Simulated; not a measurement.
# As (honeycomb bilayer): band gap by G0W0 on PBE, part 2 of 2

Aim: the quasiparticle gap of As (honeycomb bilayer), starting from PBE.

PBE, then G0W0 on it, plane waves, PAW. Known limits of the many-body steps: not at the basis limit; coarse mesh for a sheet; no spin-orbit coupling.

So far. Step 3 (The PBE band structure): The gap is indirect, with the least direct gap 0.80 eV higher.

**4. G0W0 on the 6×6×1 mesh**

Now the one-shot GW correction: screening in the RPA, then the self-energy of the levels asked for. This step takes PAW set soft_1 files.

This step: G0W0 on PBE, plane waves, PAW; PAW set soft_1.

Input file input.yaml:

```yaml
crystal:
  lattice:
    - [3.6140216397, 0.0, 0.0]
    - [-1.8070108198, 3.1298345498, 0.0]
    - [0.0, 0.0, 34.1]
  atoms:
    - { symbol: As, position: [0.3333333333, 0.6666666667, 0.4605382357] }
    - { symbol: As, position: [0.6666666667, 0.3333333333, 0.4201710898] }
    - { symbol: As, position: [0.3333333333, 0.6666666667, 0.5798289102] }
    - { symbol: As, position: [0.0, 0.0, 0.5393127321] }
  periodic: [true, true, false]
kpoints:
  mp_grid: { grid: [6, 6, 1] }
hamiltonian:
  xc: pbe
  pseudopotentials: { kind: paw, paw: { folder: soft_1 } }
scf:
  occupations: { method: fixed }
  convergence: { dr2_threshold: 1.0e-10 }
gw:
  n_empty_bands: 568
  ecut_chi: 75.0
  qp_bands: [v2, c2]
  qp_kpoints: band_edges
  screening: { model: contour_deformation }
```

Launch:

```console
$ dft run input.yaml --threads 4 --pin off --max-ram 17510MiB --backend cpu --events-out ev --progress --plain --runs-dir out
```

Numbers of over 12 decimals in the logs are rounded to 6 here.

The program printed:

```text
[...]
Crystal: 4 atoms, lattice volume = 385.715 Å³
Basis set: ecut = 420 eV, 7433 PW (Γ)
Bands: 36, of which v1, the nominal top of the filled ones, is band 30 counted from 1 (29 counted from 0)
Symmetry: 6 space group operations
[...]
k-points: 7 of 36 (time reversal used)
[...]
SCF iter  14: F=-19424.468667 eV  HF=-19424.468667 eV  |F-HF|=1.09e-11  |Δ(HF+E_count)|=  4.73e-11  Δρ=3.34e-8  dr2=3.46e-11  ethr=1.00e-12  ⟨swp⟩=1.6  Hψ=587  notcnv=0
SCF 1 converged in 14 iterations: F = -19424.468667 eV  dr2 = 3.46e-11
[...]
G₀W₀ screening: q 1/7
[... further progress lines ...]
SCF converged after 14 iterations
Free energy (F): -19424.468667 eV
[...]
Internal energy: -19424.468667 eV  (E = F + TS)
E sigma→0 (E₀):  -19424.468667 eV
Fermi energy:    -4.734267 eV
[...]
--- Band table (eV; the first three rows and the last of 7) ---
  k-point 0: bands = [... 26 lower, -5.5657, -5.3575, -5.3575, -4.7912, -3.5974, -2.4814, -2.1147, -2.1147, ... 2 higher]
  k-point 1: bands = [... 26 lower, -6.3015, -6.2579, -5.9786, -4.7343, -3.1808, -2.8471, -1.5878 (-1.5878°), -1.2454 (-1.2454°), ... 2 higher]
  k-point 2: bands = [... 26 lower, -7.1474, -6.8303, -6.4706, -5.9409, -4.1155, -3.0224, -1.6309, -1.4100, ... 2 higher]
  k-point 6: bands = [... 26 lower, -8.1280, -7.5696, -7.3507, -6.7661, -3.6002, -3.2234, -1.4323, -0.5178, ... 2 higher]
  ° read free of the cell's end (the report's vacuum.weakly_bound_levels)
--- G₀W₀: contour deformation, 7 samples at zero and on the imaginary axis and 2 off it, 36 q-points, 568 empty bands' worth ---
  eigenvalues of the whole cell's RPA ε∞ on this k-mesh (on a slab, of 1 + 4πα/V) = 1.2226, 5.4533, 5.4533; static W/v taken at q = 0 is 0.376049
  gw.qp_kpoints: band_edges: 5 of 7 stored k-points solved, in 1 pass; an edge of the gap read off the rows below is read off those points alone
    valence top: of the k-points left out ik 4 came nearest to being solved in a further pass, in band 30 (counted from 1, as in the quasiparticle table): it holds the edge there only if its correction is more favourable than any solved in that band by at least 0.618 eV; those differ by 0.119 eV
    conduction bottom: of the k-points left out ik 5 came nearest to being solved in a further pass, in band 31 (counted from 1, as in the quasiparticle table): it holds the edge there only if its correction is more favourable than any solved in that band by at least 1.071 eV; those differ by 0.268 eV
    ik  band        ε_KS         Σx   Σc(E_QP)       V_xc       Z   E_QP_lin       E_QP  E_QP is
     0    29     -5.3575   -16.3153     0.9913   -14.9614  0.7369    -5.7246    -5.7201  root
     0    30     -4.7912   -13.7074     0.3883   -13.0147  0.7345    -5.0977    -5.0955  root
     0    31     -3.5974   -10.4591    -3.4081   -14.3243  0.7462    -3.1340    -3.1403  root
     0    32     -2.4814   -10.5244    -3.6268   -14.5509  0.7340    -2.0746    -2.0818  root
     1    29     -5.9786   -16.1722     1.1958   -14.5868  0.7300    -6.3719    -6.3681  root
     1    30     -4.7343   -14.8345     0.6397   -13.8628  0.7314    -5.0690    -5.0663  root
     1    31     -3.1808    -9.4921    -3.4603   -13.3031  0.7342    -2.8269    -2.8303  root
     1    32     -2.8471    -9.1753    -3.4417   -12.9354  0.7359    -2.5253    -2.5288  root
     2    29     -6.4706   -15.1005     1.4930   -13.1832  0.7049    -6.9036    -6.8950  root
     2    30     -5.9409   -15.2108     1.2774   -13.5278  0.7166    -6.3519    -6.3465  root
     2    31     -4.1155    -8.7787    -3.1418   -12.1690  0.7452    -3.8655    -3.8670  root
     2    32     -3.0224    -8.7369    -3.5334   -12.5407  0.7383    -2.7496    -2.7520  root
     3    29     -7.1476   -15.1391     1.7638   -12.9271  0.6991    -7.6036    -7.5958  root
     3    30     -6.6194   -15.1520     1.5080   -13.2207  0.7088    -7.0498    -7.0428  root
     3    31     -3.7179    -8.8743    -3.3391   -12.4809  0.7416    -3.4495    -3.4504  root
     3    32     -3.4609    -8.4148    -3.4165   -12.0654  0.7457    -3.2237    -3.2268  root
     6    29     -7.3507   -15.6160     2.0201   -13.1415  0.6878    -7.8130    -7.8051  root
     6    30     -6.7661   -15.8219     1.6953   -13.7062  0.7078    -7.1937    -7.1865  root
     6    31     -3.6002    -7.8323    -3.2814   -11.3033  0.7357    -3.4117    -3.4107  root
     6    32     -3.2234    -8.1447    -3.3963   -11.7877  0.7369    -2.9755    -2.9768  root
```

Wall time 12 min (4 threads of Arm Neoverse V1, shared host); peak memory 7 GiB.

This step gave:

| Quantity | Value |
| --- | --- |
| bands summed | 598 |
| plane waves in the screening matrix | 607 |
| q-points in the mesh | 36 |
| G0W0 gap on the mesh | 1.199 eV |
| k of the valence top | 0, 0.1667, 0 |
| k of the conduction bottom | 0, 0.3333, 0 |
| starting gap on the mesh | 0.6188 eV |
| Z at the valence top | 0.7314 |
| Z at the conduction bottom | 0.7452 |
| least direct G0W0 gap on the computed points | 1.955 eV |

The gap on the mesh goes from 0.62 eV to 1.20 eV, a correction of +0.58 eV. Between the two edge states, bare exchange in place of the xc potential would open the gap by 4.36 eV, and correlation takes back 3.78 eV. The start differs from the 0.39 eV found before because this mesh misses an edge.

Limits: finite bands, cutoff and mesh; coarse mesh for a sheet; no spin-orbit coupling. v1 is the top filled band, c1 the lowest empty one. The levels before and after the correction (eV, zero at the valence-band top of each column):

|  | conduction bottom | valence top |
| --- | --- | --- |
| Kohn-Sham | 0.62 | 0.00 |
| G0W0 | 1.20 | 0.00 |

|  | level | occupation | energy (eV) |
| --- | --- | --- | --- |
| Kohn-Sham | (0 0.167 0) v2 | 2 | -1.244 |
| Kohn-Sham | (0 0.167 0) v1 | 2 | 0.000 |
| Kohn-Sham | (0 0.167 0) c1 | 0 | 1.553 |
| Kohn-Sham | (0 0.167 0) c2 | 0 | 1.887 |
| Kohn-Sham | (0 0.333 0) v2 | 2 | -1.736 |
| Kohn-Sham | (0 0.333 0) v1 | 2 | -1.207 |
| Kohn-Sham | (0 0.333 0) c1 | 0 | 0.619 |
| Kohn-Sham | (0 0.333 0) c2 | 0 | 1.712 |
| G0W0 | (0 0.167 0) v2 | 2 | -1.302 |
| G0W0 | (0 0.167 0) v1 | 2 | 0.000 |
| G0W0 | (0 0.167 0) c1 | 0 | 2.236 |
| G0W0 | (0 0.167 0) c2 | 0 | 2.537 |
| G0W0 | (0 0.333 0) v2 | 2 | -1.829 |
| G0W0 | (0 0.333 0) v1 | 2 | -1.280 |
| G0W0 | (0 0.333 0) c1 | 0 | 1.199 |
| G0W0 | (0 0.333 0) c2 | 0 | 2.314 |

The parts of the quasiparticle energy at the two band edges (eV; QP = start + Σx + Σc − Vxc):

| run | edge | start | Σx | Σc | Vxc | Z | QP |
| --- | --- | --- | --- | --- | --- | --- | --- |
| G0W0 | valence top | -4.73 | -14.83 | 0.64 | -13.86 | 0.73 | -5.07 |
| G0W0 | conduction bottom | -4.12 | -8.78 | -3.14 | -12.17 | 0.75 | -3.87 |

**5. Spin-orbit coupling**

Spin-orbit coupling can split or shift the edges; a non-collinear run measures by how much.

This step: DFT, PBE with spin-orbit coupling, plane waves, PAW; PAW set soft_1.

Input file input.yaml:

```yaml
crystal:
  lattice:
    - [3.6140216397, 0.0, 0.0]
    - [-1.8070108198, 3.1298345498, 0.0]
    - [0.0, 0.0, 34.1]
  atoms:
    - { symbol: As, position: [0.3333333333, 0.6666666667, 0.4605382357] }
    - { symbol: As, position: [0.6666666667, 0.3333333333, 0.4201710898] }
    - { symbol: As, position: [0.3333333333, 0.6666666667, 0.5798289102] }
    - { symbol: As, position: [0.0, 0.0, 0.5393127321] }
  periodic: [true, true, false]
kpoints:
  mp_grid: { grid: [6, 6, 1] }
  band_path:
    path:
      - [0.0, 0.0, 0.0]
      - [0.5, 0.0, 0.0]
      - [0.3333333333, 0.3333333333, 0.0]
      - [0.0666666667, 0.0666666667, 0.0]
      - [0.35, 0.0, 0.0]
    npoints: 1
hamiltonian:
  xc: pbe
  pseudopotentials: { kind: paw_fr, paw: { folder: soft_1 } }
scf:
  occupations: { method: fermi_dirac, width: 0.02 }
  n_extra_bands: 10
magnetization:
  noncollinear: true
  spin_orbit: true
output:
  eigenvalues: true
  forces: true
  stress: true
```

The program printed:

```text
[...]
non-collinear run that drives no moment, with spin-orbit: no starting moment large enough to seed its density (crystal.atoms[].spin), no starting occupations that ask for one, no magnetisation constraint and no magnetic field, so the semilocal B_xc is pinned to zero
Crystal: 4 atoms, lattice volume = 385.715 Å³
Basis set: ecut = 420 eV, 7433 PW (Γ), exchange–correlation on 50×50×480 points (8 copies of the dense FFT grid, shifted against one another)
Bands: 70, of which v1, the nominal top of the filled ones, is band 60 counted from 1 (59 counted from 0)
Symmetry: 6 space group operations + 6 with time reversal
[...]
k-points: 7 of 36 (time reversal used)
Projection manifold: j_resolved (fully-relativistic pseudo-atomic orbitals)
[...]
SCF iter   1: F=—  HF=-19425.047877 eV  |F-HF|=—  |Δ(HF+E_count)|=         —  Δρ=1.32e-2  dr2=5.42e-1  dr2_m=0.00e0 (ungated)  ethr=9.00e-4  |M|=0.00e0 ∫|m|=0.00e0 μB  |m|>n=0.0e0 m-floor=0.0e0 τ_xc=0.0e0  β_m=0.30  ⟨swp⟩=2.0  Hψ=3159  notcnv=0
[...]
spin=Noncollinear: Resta preconditioning applied to the charge; magnetization (m_x, m_y, m_z) channels mix plain (no charge-response kernel on spin).
SCF iter   2: F=—  HF=-19425.006845 eV  |F-HF|=—  |Δ(HF+E_count)|=   4.10e-2  Δρ=9.51e-3  dr2=2.78e-1  dr2_m=0.00e0 (ungated)  ethr=9.00e-4  |M|=0.00e0 ∫|m|=0.00e0 μB  |m|>n=0.0e0 m-floor=0.0e0 τ_xc=0.0e0  β_m=0.62  ⟨swp⟩=2.6  Hψ=658  notcnv=0
[...]
SCF iter  10: F=-19424.975477 eV  HF=-19424.975477 eV  |F-HF|=5.32e-9  |Δ(HF+E_count)|=   2.26e-7  Δρ=1.46e-6  dr2=1.06e-8  dr2_m=0.00e0 (ungated)  ethr=1.67e-10  |M|=0.00e0 ∫|m|=0.00e0 μB  |m|>n=0.0e0 m-floor=0.0e0 τ_xc=0.0e0  ⟨swp⟩=16.3  Hψ=2883  notcnv=0
SCF 1 converged in 10 iterations: F = -19424.975477 eV  dr2 = 1.06e-8
[...]
SCF converged after 10 iterations
Magnetization: |M| = 0.0000 μB,  M = (+0.0000, +0.0000, +0.0000) μB
Absolute magnetization: 0.0000 μB (∫|m|)
  site 0: m = (+0.0000, +0.0000, +0.0000) μB, |m| = 0.0000 μB  (R = 1.03 Å)
  site 1: m = (+0.0000, +0.0000, +0.0000) μB, |m| = 0.0000 μB  (R = 1.03 Å)
  site 2: m = (+0.0000, +0.0000, +0.0000) μB, |m| = 0.0000 μB  (R = 1.03 Å)
  site 3: m = (+0.0000, +0.0000, +0.0000) μB, |m| = 0.0000 μB  (R = 1.03 Å)
Free energy (F): -19424.975477 eV
[...]
Internal energy: -19424.975477 eV  (E = F + TS)
E sigma→0 (E₀):  -19424.975477 eV
Entropy (-TS):   -0.000000 eV (-0.000 meV/atom)
Fermi energy:    -4.421503 eV
[...]
--- Forces (eV/Å), atoms counted from 1 ---
  atom   1  As     0.00000000    -0.00000000    -0.07295389
  atom   2  As     0.00000000     0.00000000    -0.10051580
  atom   3  As     0.00000000     0.00000000     0.09609869
  atom   4  As     0.00000000    -0.00000000     0.07737857
  max |Σ_I F_I| component: 7.57e-6 eV/Å
--- 2D stress c σ (N/m, compression-positive) ---
        1.715639       0.000000       0.000000
        0.000000       1.715639       0.000000
        0.000000       0.000000       0.000000
  P = ½ c Tr σ = 1.7156 N/m
--- Band table (eV; the first three rows and the last of 7) ---
  k-point 0: bands = [... 56 lower, -5.2322, -5.2322, -4.7655, -4.7655, -3.6044, -3.6044, -2.5043, -2.5043, ... 6 higher]
  k-point 1: bands = [... 56 lower, -5.9782, -5.9772, -4.7346, -4.7244, -3.1865, -3.1860, -2.8523, -2.8490, ... 6 higher]
  k-point 2: bands = [... 56 lower, -6.4662, -6.4490, -5.9437, -5.9239, -4.1156, -4.1137, -3.0248, -3.0227, ... 6 higher]
  k-point 6: bands = [... 56 lower, -7.3881, -7.3122, -6.7681, -6.7644, -3.6044, -3.5974, -3.2335, -3.2115, ... 6 higher]
  ° read free of the cell's end (the report's vacuum.weakly_bound_levels)
```

The job ended after 31 s (4 threads; peak memory 2.1 GiB; 2 min of CPU time).

This step gave:

```
gap                             : 0.3670 eV
valence top at                  : k = (0.067, 0.067, 0.000)
conduction bottom at            : k = (0.350, 0.000, 0.000)
least direct gap                : 1.161 eV
cell height                     : 34.10 Å
thickness between outer atoms   : 5.444 Å
ionisation potential (top face) : 4.410 eV
electron affinity (top face)    : 4.043 eV
```

The gap stands −0.02 eV against PBE.

With spin-orbit coupling the PBE gap goes from 0.390 eV to 0.367 eV, a change of −0.023 eV, read at the same corners and edge points and on the mesh. Added to the G0W0 gap, 1.199 eV, it gives 1.176 eV.

**6. Outcome**

```
PBE gap                    : 0.39 eV, indirect
G0W0 gap on the mesh       : 1.20 eV, from k = (0.000, 0.167, 0.000) to k = (0.000, 0.333, 0.000)
with the spin-orbit change : 1.18 eV
GW settings                : 6×6×1 mesh, 568 empty bands, screening to 75 eV, PAW set soft_1 files
known limits               : not at the basis limit; coarse mesh for a sheet
```

What this shows: The starting gap on the GW mesh lies 0.23 eV above that of the first step, which used other files or more points, so the gap over the zone is lower by roughly that much. G0W0 changes the gap by +0.58 eV, from 0.62 eV to 1.20 eV on the mesh: the valence edge shifts by −0.33 eV and the conduction edge by +0.25 eV on the run's own scale; in a sheet such absolute shifts are far from their band limit. Z is 0.73 and 0.75 at the edges, as usual for well-defined quasiparticles. The GW step took 12 min, about 91 times the 7.6 s of the PBE step. The run is at finite bands, cutoff and mesh; with a second rung (259 bands and 41 eV gave 1.08 eV, 598 bands and 75 eV 1.20 eV), a line in one over the bands estimates the limit at 1.29 eV on this mesh. The mesh in the plane is coarse for a sheet; gap and any exciton binding can still move on denser ones.

[Paths, hosts, dates, memory and timing lines, banners, echoed tables and standing remarks are left out of the program output.]

[Logs are printed without paths, hosts, clocks, repeated set-up lines and the standing remarks that a program may print on its own settings, such as how far it seeks lower states.]

[Runs of the session that timed out or met a known fault of the program may be left out.]

[Cells called generated may have been cut or substituted from an entry of the Crystallography Open Database or the Materials Project.]

[Hosts, paths, dates, database ids (printed as entryN), source tags and the programs' standing remarks are cut or masked in the printed files.]
